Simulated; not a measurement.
**Slab bands of 1T-NiTe2, single**

Aim: the slab bands of 1T-NiTe2, single, with their weight on the outer layers.

Method: plane-wave DFT, PBE-D3(BJ), built-in PAW, in the first sound run; inputs show where later runs differ.

### 1. Set-up

The cell holds 3 atoms: 2 Te and 1 Ni. Its edges and angles: a = 3.780 Å, b = 3.780 Å, c = 20.504 Å, α = 90.0°, β = 90.0°, γ = 120.0°. Vacuum lies along c.

### 2. Relaxation

The structure is relaxed first, because levels and dipoles at a surface follow the positions of the outer atoms.

File input.yaml:

```yaml
crystal:
  lattice:
    - [3.78, 0.0, 0.0]
    - [-1.89, 3.2735760263, 0.0]
    - [0.0, 0.0, 20.503961661]
  atoms:
    - { symbol: Te, position: [0.6666666667, 0.3333333333, 0.4389395644] }
    - { symbol: Ni, position: [0.0, 0.0, 0.5] }
    - { symbol: Te, position: [0.3333333333, 0.6666666667, 0.5610604356] }
kpoints:
  mp_grid: { grid: [12, 12, 1] }
hamiltonian:
  xc: pbe
  dispersion: d3bj
scf:
  occupations: { method: fermi_dirac, width: 0.1 }
  convergence: { dr2_threshold: 1.0e-08 }
efield:
  axis: 3
  dipole_correction: true
  ramp_position: 0.97
  ramp_width: 0.06
relax:
  f_tol: 0.01
  max_steps: 60
output:
  write_potential: true
  write_density: true
  volumetric_format: npy
```

Started as:

```bash
dft run input.yaml --threads 2 --pin off --max-ram 3072MiB --backend cpu --events-out ev --progress --plain --runs-dir out
```

Numbers of over 12 decimals in the logs are rounded to 6 here.

The log of the run:

```text
Engine: dft, aarch64-unknown-linux-gnu
Pseudopotentials: kind: paw
Pseudopotential: Te, paw, valence charge 16, recommended cutoff 420 eV (normal), Te.paw
Pseudopotential: Ni, paw, valence charge 18, recommended cutoff 420 eV (normal), Ni.paw
Functional definition: PBE
  parameter kappa = 0.804
  parameter beta = 0.066725
  exchange = pbe_x(kappa = kappa, mu = beta*pi^2/3)
  correlation = pbe_c(beta = beta)
Crystal: 3 atoms, lattice volume = 253.718 Å³
Basis set: ecut = 420 eV, 4929 PW (Γ), exchange–correlation on 54×54×288 points (8 copies of the dense FFT grid, shifted against one another)
Bands: 30, of which v1, the nominal top of the filled ones, is band 25 counted from 1 (24 counted from 0)
Symmetry: 6 space group operations
k-points: 19 of 144 (time reversal used)
Non-local potential: Te, projectors of the file, l = 0: 2, l = 1: 2, l = 2: 2, l = 3: 2
Non-local potential: Ni, projectors of the file, l = 0: 3, l = 1: 2, l = 2: 3, l = 3: 1
PAW form: soft (Blöchl's): semilocal exchange-correlation on the pseudo side does not see the compensation charge
PAW one-centre angular grid: Te, 590 points (default); XC on 64 Gauss nodes
PAW one-centre angular grid: Ni, 590 points (default); XC on 64 Gauss nodes
Initial density: superposition of atomic densities (neutral atoms: chi_scale 0, normalization atom), corrected by the library's trained network
Initial wavefunctions: pseudopotential atomic-orbital guess
Functional: x = pbe(κ = 0.804, μ = 0.219515), c = pbe(β = 0.066725)
SCF iter   1: F=—  HF=-19800.947419 eV  |F-HF|=—  |Δ(HF+E_count)|=         —  Δρ=3.02e-3  dr2=2.14e-2  ethr=1.77e-3  p=0.000 e·Å  D=3.17e-14 V/Å  ΔV_dip=-0.00 eV  dr2_dipole=2.62e-8  V_vac-E_F(+/−)=4.36/4.36 eV  ⟨swp⟩=8.8  Hψ=2937  notcnv=0
efield: sawtooth ramp at fractional position 0.9700 (set: `efield.ramp_position`, or a place that a band, a saddle search or an elastic batch's reference lends), width 0.0600; the density the first Hamiltonian is built on has a dipole p = 0.000 e·Å; the dipole correction subtracts the counter field D = 3.17e-14 V/Å, which shifts the + side's vacuum level by -0.00 eV against the − side's; the planar-averaged density in the ramp window peaks in size at 1.2e-5 e/Å³
preconditioner: auto → LDOS  [metal: Δε(μ)=0.166 eV  Ē_g=7.899 eV  σ=0.100 eV  W_gap=0.39  n_scr=42 (ndim 8)  ℏωp=10.9 eV  f_vac=0.694  D(μ)=1.30/eV (n_scr^D=6)  β→1.0]
SCF iter   2: F=—  HF=-19800.947225 eV  |F-HF|=—  |Δ(HF+E_count)|=   1.94e-4  Δρ=3.40e-3  dr2=2.49e-2  ethr=4.29e-5  p=-0.000 e·Å  D=-1.40e-5 V/Å  ΔV_dip=0.00 eV  dr2_dipole=3.52e-8  V_vac-E_F(+/−)=4.34/4.34 eV  ⟨swp⟩=3.5  Hψ=1455  notcnv=0
SCF iter   3: F=—  HF=-19800.946454 eV  |F-HF|=—  |Δ(HF+E_count)|=   7.71e-4  Δρ=1.64e-3  dr2=4.48e-3  ethr=4.29e-5  p=-0.000 e·Å  D=-7.93e-6 V/Å  ΔV_dip=0.00 eV  dr2_dipole=5.51e-9  V_vac-E_F(+/−)=4.32/4.32 eV  ⟨swp⟩=2.1  Hψ=769  notcnv=0
SCF iter   4: F=—  HF=-19800.946065 eV  |F-HF|=—  |Δ(HF+E_count)|=   3.89e-4  Δρ=2.90e-4  dr2=2.28e-4  ethr=8.96e-6  p=-0.000 e·Å  D=-3.96e-6 V/Å  ΔV_dip=0.00 eV  dr2_dipole=5.30e-10  V_vac-E_F(+/−)=4.32/4.32 eV  ⟨swp⟩=2.0  Hψ=658  notcnv=0
SCF iter   5: F=—  HF=-19800.946038 eV  |F-HF|=—  |Δ(HF+E_count)|=   2.69e-5  Δρ=1.11e-4  dr2=2.46e-5  ethr=4.56e-7  p=-0.000 e·Å  D=-1.89e-6 V/Å  ΔV_dip=0.00 eV  dr2_dipole=6.61e-11  V_vac-E_F(+/−)=4.32/4.32 eV  ⟨swp⟩=2.8  Hψ=1024  notcnv=0
SCF iter   6: F=—  HF=-19800.946034 eV  |F-HF|=—  |Δ(HF+E_count)|=   4.18e-6  Δρ=6.90e-6  dr2=2.36e-7  ethr=4.93e-8  p=-0.000 e·Å  D=-3.67e-7 V/Å  ΔV_dip=0.00 eV  dr2_dipole=5.46e-14  V_vac-E_F(+/−)=4.32/4.32 eV  ⟨swp⟩=2.0  Hψ=648  notcnv=0
SCF iter   7: F=—  HF=-19800.946080 eV  |F-HF|=—  |Δ(HF+E_count)|=   4.57e-5  Δρ=5.52e-6  dr2=7.26e-8  ethr=4.71e-10  p=-0.000 e·Å  D=-1.39e-7 V/Å  ΔV_dip=0.00 eV  dr2_dipole=4.71e-13  V_vac-E_F(+/−)=4.32/4.32 eV  ⟨swp⟩=3.2  Hψ=1096  notcnv=0
SCF iter   8: F=—  HF=-19800.946080 eV  |F-HF|=—  |Δ(HF+E_count)|=   7.46e-8  Δρ=4.23e-6  dr2=3.42e-8  ethr=1.45e-10  p=-0.000 e·Å  D=-3.91e-8 V/Å  ΔV_dip=0.00 eV  dr2_dipole=2.22e-14  V_vac-E_F(+/−)=4.32/4.32 eV  ⟨swp⟩=1.3  Hψ=594  notcnv=0
SCF iter   9: F=-19800.946080 eV  HF=-19800.946080 eV  |F-HF|=5.22e-9  |Δ(HF+E_count)|=   1.32e-9  Δρ=1.75e-7  dr2=6.09e-11  ethr=2.00e-11  p=-0.000 e·Å  D=-2.60e-9 V/Å  ΔV_dip=0.00 eV  dr2_dipole=7.88e-15  V_vac-E_F(+/−)=4.32/4.32 eV  ⟨swp⟩=7.7  Hψ=3689  notcnv=0
SCF 1 converged in 9 iterations: F = -19800.946080 eV  dr2 = 6.09e-11
  greatest PAW one-centre occupation: 1.000 electrons in one spin orbital (limit 2), on the Ni atom at site 1 (counted from 0), in its partial waves of l = 1
relax step   1: F+E_penalty+E_count = -19800.94608001 eV  Δ(F+E_penalty+E_count) = +0.000e0 eV  max|allowed force component| = 9.849e-1 eV/Å  Δτ_max = 0.0000 Å  (9 SCF iters, accepted)
Initial density: handed on by an earlier stage of this run
Initial wavefunctions: those handed on with the density
iter 1 solved again at ethr=1.69e-4 eV; its pass at ethr=3.10e-3 eV (dr2=8.43e-2 eV) is discarded
SCF iter   1: F=—  HF=-19801.015468 eV  |F-HF|=—  |Δ(HF+E_count)|=         —  Δρ=6.70e-3  dr2=8.21e-2  ethr=1.69e-4  p=-0.000 e·Å  D=-2.60e-9 V/Å  ΔV_dip=0.00 eV  dr2_dipole=8.52e-15  V_vac-E_F(+/−)=4.53/4.53 eV  ⟨swp⟩=1.6  Hψ=2712  notcnv=0
efield: sawtooth ramp at fractional position 0.9700 (set: `efield.ramp_position`, or a place that a band, a saddle search or an elastic batch's reference lends), width 0.0600; the density the first Hamiltonian is built on has a dipole p = -0.000 e·Å; the dipole correction subtracts the counter field D = -2.60e-9 V/Å, which shifts the + side's vacuum level by +0.00 eV against the − side's; the planar-averaged density in the ramp window peaks in size at 9.4e-6 e/Å³
preconditioner: auto → LDOS  [metal: Δε(μ)=0.095 eV  Ē_g=7.443 eV  σ=0.100 eV  W_gap=0.23  n_scr=42 (ndim 8)  ℏωp=10.9 eV  f_vac=0.675  D(μ)=1.87/eV (n_scr^D=6)  β→1.0]
SCF iter   2: F=—  HF=-19801.005695 eV  |F-HF|=—  |Δ(HF+E_count)|=   9.77e-3  Δρ=1.64e-3  dr2=3.29e-3  ethr=1.64e-4  p=0.000 e·Å  D=1.10e-7 V/Å  ΔV_dip=-0.00 eV  dr2_dipole=2.34e-16  V_vac-E_F(+/−)=4.59/4.59 eV  ⟨swp⟩=2.9  Hψ=990  notcnv=0
SCF iter   3: F=—  HF=-19801.008172 eV  |F-HF|=—  |Δ(HF+E_count)|=   2.48e-3  Δρ=7.39e-4  dr2=2.17e-3  ethr=6.58e-6  p=0.000 e·Å  D=4.16e-8 V/Å  ΔV_dip=-0.00 eV  dr2_dipole=2.13e-14  V_vac-E_F(+/−)=4.58/4.58 eV  ⟨swp⟩=2.1  Hψ=1154  notcnv=0
SCF iter   4: F=—  HF=-19801.007772 eV  |F-HF|=—  |Δ(HF+E_count)|=   4.00e-4  Δρ=2.65e-4  dr2=1.35e-4  ethr=4.33e-6  p=0.000 e·Å  D=2.86e-8 V/Å  ΔV_dip=-0.00 eV  dr2_dipole=1.61e-15  V_vac-E_F(+/−)=4.57/4.57 eV  ⟨swp⟩=2.0  Hψ=990  notcnv=0
SCF iter   5: F=—  HF=-19801.007796 eV  |F-HF|=—  |Δ(HF+E_count)|=   2.47e-5  Δρ=2.92e-4  dr2=1.34e-4  ethr=2.69e-7  p=0.000 e·Å  D=9.74e-9 V/Å  ΔV_dip=-0.00 eV  dr2_dipole=1.24e-18  V_vac-E_F(+/−)=4.56/4.56 eV  ⟨swp⟩=2.3  Hψ=1065  notcnv=0
SCF iter   6: F=—  HF=-19801.007794 eV  |F-HF|=—  |Δ(HF+E_count)|=   2.20e-6  Δρ=5.78e-5  dr2=5.59e-6  ethr=2.68e-7  p=0.000 e·Å  D=5.48e-9 V/Å  ΔV_dip=-0.00 eV  dr2_dipole=7.88e-16  V_vac-E_F(+/−)=4.56/4.56 eV  ⟨swp⟩=2.1  Hψ=749  notcnv=0
SCF iter   7: F=—  HF=-19801.007817 eV  |F-HF|=—  |Δ(HF+E_count)|=   2.27e-5  Δρ=2.50e-5  dr2=1.15e-6  ethr=1.12e-8  p=0.000 e·Å  D=9.15e-9 V/Å  ΔV_dip=-0.00 eV  dr2_dipole=2.97e-15  V_vac-E_F(+/−)=4.56/4.56 eV  ⟨swp⟩=2.5  Hψ=983  notcnv=0
SCF iter   8: F=—  HF=-19801.007817 eV  |F-HF|=—  |Δ(HF+E_count)|=   3.00e-7  Δρ=8.98e-6  dr2=1.50e-7  ethr=2.31e-9  p=0.000 e·Å  D=7.43e-9 V/Å  ΔV_dip=-0.00 eV  dr2_dipole=3.19e-15  V_vac-E_F(+/−)=4.56/4.56 eV  ⟨swp⟩=1.6  Hψ=645  notcnv=0
SCF iter   9: F=-19801.007817 eV  HF=-19801.007817 eV  |F-HF|=4.88e-9  |Δ(HF+E_count)|=   1.14e-7  Δρ=9.39e-7  dr2=1.92e-9  ethr=2.00e-11  p=0.000 e·Å  D=5.57e-9 V/Å  ΔV_dip=-0.00 eV  dr2_dipole=4.36e-16  V_vac-E_F(+/−)=4.56/4.56 eV  ⟨swp⟩=7.9  Hψ=3851  notcnv=0
SCF 2 converged in 9 iterations: F = -19801.007817 eV  dr2 = 1.92e-9
relax step   2: F+E_penalty+E_count = -19801.00781728 eV  Δ(F+E_penalty+E_count) = -6.174e-2 eV  max|allowed force component| = 5.196e-1 eV/Å  Δτ_max = 0.1802 Å  (9 SCF iters, accepted)
SCF iter   1: F=—  HF=-19801.048948 eV  |F-HF|=—  |Δ(HF+E_count)|=         —  Δρ=2.26e-3  dr2=8.41e-3  ethr=2.69e-4  p=0.000 e·Å  D=5.57e-9 V/Å  ΔV_dip=-0.00 eV  dr2_dipole=2.42e-13  V_vac-E_F(+/−)=4.50/4.50 eV  ⟨swp⟩=4.5  Hψ=1687  notcnv=0
efield: sawtooth ramp at fractional position 0.9700 (set: `efield.ramp_position`, or a place that a band, a saddle search or an elastic batch's reference lends), width 0.0600; the density the first Hamiltonian is built on has a dipole p = 0.000 e·Å; the dipole correction subtracts the counter field D = 5.57e-9 V/Å, which shifts the + side's vacuum level by -0.00 eV against the − side's; the planar-averaged density in the ramp window peaks in size at 4.3e-6 e/Å³
preconditioner: auto → LDOS  [metal: Δε(μ)=0.150 eV  Ē_g=7.678 eV  σ=0.100 eV  W_gap=0.34  n_scr=42 (ndim 8)  ℏωp=10.9 eV  f_vac=0.683  D(μ)=1.46/eV (n_scr^D=6)  β→1.0]
SCF iter   2: F=—  HF=-19801.047896 eV  |F-HF|=—  |Δ(HF+E_count)|=   1.05e-3  Δρ=8.51e-4  dr2=2.29e-3  ethr=1.68e-5  p=-0.000 e·Å  D=-3.10e-8 V/Å  ΔV_dip=0.00 eV  dr2_dipole=2.53e-13  V_vac-E_F(+/−)=4.50/4.50 eV  ⟨swp⟩=3.0  Hψ=1287  notcnv=0
SCF iter   3: F=—  HF=-19801.047872 eV  |F-HF|=—  |Δ(HF+E_count)|=   2.36e-5  Δρ=5.41e-4  dr2=1.01e-3  ethr=4.59e-6  p=0.000 e·Å  D=2.61e-9 V/Å  ΔV_dip=-0.00 eV  dr2_dipole=9.42e-16  V_vac-E_F(+/−)=4.48/4.48 eV  ⟨swp⟩=2.1  Hψ=1032  notcnv=0
SCF iter   4: F=—  HF=-19801.047615 eV  |F-HF|=—  |Δ(HF+E_count)|=   2.57e-4  Δρ=2.59e-4  dr2=2.05e-4  ethr=2.01e-6  p=0.000 e·Å  D=2.01e-9 V/Å  ΔV_dip=-0.00 eV  dr2_dipole=1.67e-15  V_vac-E_F(+/−)=4.49/4.49 eV  ⟨swp⟩=2.2  Hψ=915  notcnv=0
SCF iter   5: F=—  HF=-19801.047588 eV  |F-HF|=—  |Δ(HF+E_count)|=   2.72e-5  Δρ=8.61e-5  dr2=1.39e-5  ethr=4.10e-7  p=-0.000 e·Å  D=-1.42e-9 V/Å  ΔV_dip=0.00 eV  dr2_dipole=4.68e-15  V_vac-E_F(+/−)=4.49/4.49 eV  ⟨swp⟩=2.8  Hψ=974  notcnv=0
SCF iter   6: F=—  HF=-19801.047607 eV  |F-HF|=—  |Δ(HF+E_count)|=   1.94e-5  Δρ=2.88e-5  dr2=1.54e-6  ethr=2.79e-8  p=-0.000 e·Å  D=-1.00e-9 V/Å  ΔV_dip=0.00 eV  dr2_dipole=5.19e-16  V_vac-E_F(+/−)=4.49/4.49 eV  ⟨swp⟩=2.6  Hψ=914  notcnv=0
SCF iter   7: F=—  HF=-19801.047648 eV  |F-HF|=—  |Δ(HF+E_count)|=   4.02e-5  Δρ=1.39e-5  dr2=3.71e-7  ethr=3.07e-9  p=-0.000 e·Å  D=-2.92e-9 V/Å  ΔV_dip=0.00 eV  dr2_dipole=6.45e-15  V_vac-E_F(+/−)=4.49/4.49 eV  ⟨swp⟩=2.2  Hψ=801  notcnv=0
SCF iter   8: F=—  HF=-19801.047648 eV  |F-HF|=—  |Δ(HF+E_count)|=   2.27e-7  Δρ=6.98e-6  dr2=9.26e-8  ethr=7.43e-10  p=-0.000 e·Å  D=-1.61e-9 V/Å  ΔV_dip=0.00 eV  dr2_dipole=3.91e-16  V_vac-E_F(+/−)=4.49/4.49 eV  ⟨swp⟩=1.2  Hψ=573  notcnv=0
SCF iter   9: F=-19801.047648 eV  HF=-19801.047648 eV  |F-HF|=8.95e-9  |Δ(HF+E_count)|=   3.93e-8  Δρ=9.31e-7  dr2=1.61e-9  ethr=2.00e-11  p=-0.000 e·Å  D=-1.00e-9 V/Å  ΔV_dip=0.00 eV  dr2_dipole=6.77e-15  V_vac-E_F(+/−)=4.49/4.49 eV  ⟨swp⟩=7.7  Hψ=3726  notcnv=0
SCF 3 converged in 9 iterations: F = -19801.047648 eV  dr2 = 1.61e-9
relax step   3: F+E_penalty+E_count = -19801.04764784 eV  Δ(F+E_penalty+E_count) = -3.983e-2 eV  max|allowed force component| = 2.505e-3 eV/Å  Δτ_max = 0.0730 Å  (9 SCF iters, accepted)
NSCF: frozen V_eff on 19 k-points
the search or the solves at the SCF's close seem to have found levels that the self-consistency loop had missed (the run counts 1). By its estimate they hold under 1e-12 electrons; where the run keeps them, the occupations were computed again with them
WARN: The input density's exchange-correlation potential varies sharply where the density is thin. Do not read a vacuum level from v_tot or v_xc, or from such a field of the output density. On a cell that repeats whose density bears no net charge and no dipole along the vacuum's axis use v_es (v_loc + v_h of the components); under efield.dipole_correction with no amplitude use v_es + v_field, which holds any external [...]
SCF converged after 9 iterations
Free energy (F): -19801.047648 eV
Harris-Foulkes:  -19801.047648 eV  (|F-HF|=8.95e-9)
Internal energy: -19800.996474 eV  (E = F + TS)
E sigma→0 (E₀):  -19801.022061 eV
Entropy (-TS):   -0.051174 eV (-17.058 meV/atom)
Fermi energy:    0.037725 eV
Dipole field:    D = 0.000000 V/Å  (p = 0.000000 e·Å, saw-weighted, corrected)
Work function:   Φ+ = 4.4946 eV   Φ− = 4.4946 eV
Levels:          The Fermi level and band energies are counted from a zero that moves with the ramp; work functions are not
--- Per-component energies (eV) ---
  E_band       = -1430.461803
  E_kinetic    = 644.609177
  E_local      = -46511.066585  (includes V_loc(G=0)·N_el)
  E_nonlocal   = 15.923669
  E_hartree    = 23012.760023
  E_xc         = -333.097083
  E_vxc        = -317.233392  (∫ρ·V_xc dr)
  E_paw        = -10956.099484  (= ΣΔE_a)
  E_vpaw       = -1288.209149  (= ΣTr[D̂ρ^β])
  E_aug_tail   = 0.000107  (compensation charges beyond the density's cutoff)
  E_efield     = 0.000000  (sawtooth field / dipole correction)
  E_vefield    = 0.000000  (∫n·V_field dr)
  E_ewald      = 14326.911634
  E_disp       = -0.937931  (pairwise vdW)
  E_smearing   = -0.051174  (= −TS)
  E_closure    = 0.000000  (closes the sum)
  Σ components = -19801.047648   (vs F -19801.047648, Δ=0.00e0)
--- Forces (eV/Å), atoms counted from 1 ---
  atom   1  Te    -0.00000000    -0.00000000     0.00250507
  atom   2  Ni    -0.00000000    -0.00000000    -0.00000009
  atom   3  Te     0.00000000     0.00000000    -0.00250516
  max |Σ_I F_I| component: 1.76e-7 eV/Å
--- Band table (eV; the first three rows and the last of 19) ---
  k-point 0: bands = [... 21 lower, -1.7164, -0.7266, 0.4610, 0.4610, 1.6369, 1.6369, 3.8043, 4.1228, ... 1 higher]
  k-point 1: bands = [... 21 lower, -1.7659, -0.6170, -0.0616, 0.2616, 1.2092, 1.6296, 3.9297, 4.2434, ... 1 higher]
  k-point 2: bands = [... 21 lower, -1.9325, -0.9504, -0.3446, -0.2061, 0.4109, 1.5823, 4.2166, 4.4590, ... 1 higher]
  k-point 18: bands = [... 21 lower, -2.8275, -2.2045, -1.6612, -1.6612, 0.3627, 0.3627, 4.4830, 6.4114, ... 1 higher]
--- Relaxed structure (3 steps of the walk, 3 accepted, 0 SCFs on fresh bases) ---
  F+E_penalty+E_count = -19801.04764784 eV   max|allowed force component| = 2.505e-3 eV/Å
  atoms:
    - { symbol: Te, position: [0.666667, 0.333333, 0.433709] }
    - { symbol: Ni, position: [0, 0, 0.500000] }
    - { symbol: Te, position: [0.333333, 0.666667, 0.566291] }
```

Elapsed: 26 s, on 2 threads of Arm Neoverse V1, shared host; peak memory 0.51 GiB; 49 s of CPU time.

Relaxation path:

| step | energy less that of the first step (eV) | largest force component (eV/Å) |
| --- | --- | --- |
| 1 | 0.0000 | 0.9849 |
| 2 | -0.0617 | 0.5196 |
| 3 | -0.1016 | 0.0025 |

Forces are held to the 6 operations that the run works with; a distortion that breaks them can't arise in this run.

The atoms that moved most (Å):

| atom | dx | dy | dz | length |
| --- | --- | --- | --- | --- |
| Te3 | 0.000 | 0.000 | 0.107 | 0.107 |
| Te1 | 0.000 | 0.000 | -0.107 | 0.107 |

Final coordinates:

```xyz
3
Lattice="3.7800 0.0000 0.0000 -1.8900 3.2736 0.0000 0.0000 0.0000 20.5040" Properties=species:S:1:pos:R:3
Te    1.8900    1.0912    8.8928
Ni    0.0000    0.0000   10.2520
Te    0.0000    2.1824   11.6112
```

This step gave:

```yaml
energy_at_zero_smearing: -19801.0221 eV
work_function_upper_face: 4.495 eV
```

The relaxation took 3 steps and lowered the energy by 0.10 eV; the largest force on the free atoms ends at 0.0025 eV/Å.

The work function of the upper face is 4.49 eV.

(Continued in part 2 of 3.)

[Logs are printed without paths, hosts, clocks, repeated set-up lines and the standing remarks that a program may print on its own settings, such as how far it seeks lower states.]

[Hosts, paths, dates, database ids (printed as entryN), source tags and the programs' standing remarks are cut or masked in the printed files.]

[Maps of the electrostatic potential energy from the program leave out the sawtooth potential of an applied field or a dipole correction, so their vacuum need not be flat; planar profiles and work functions include it.]
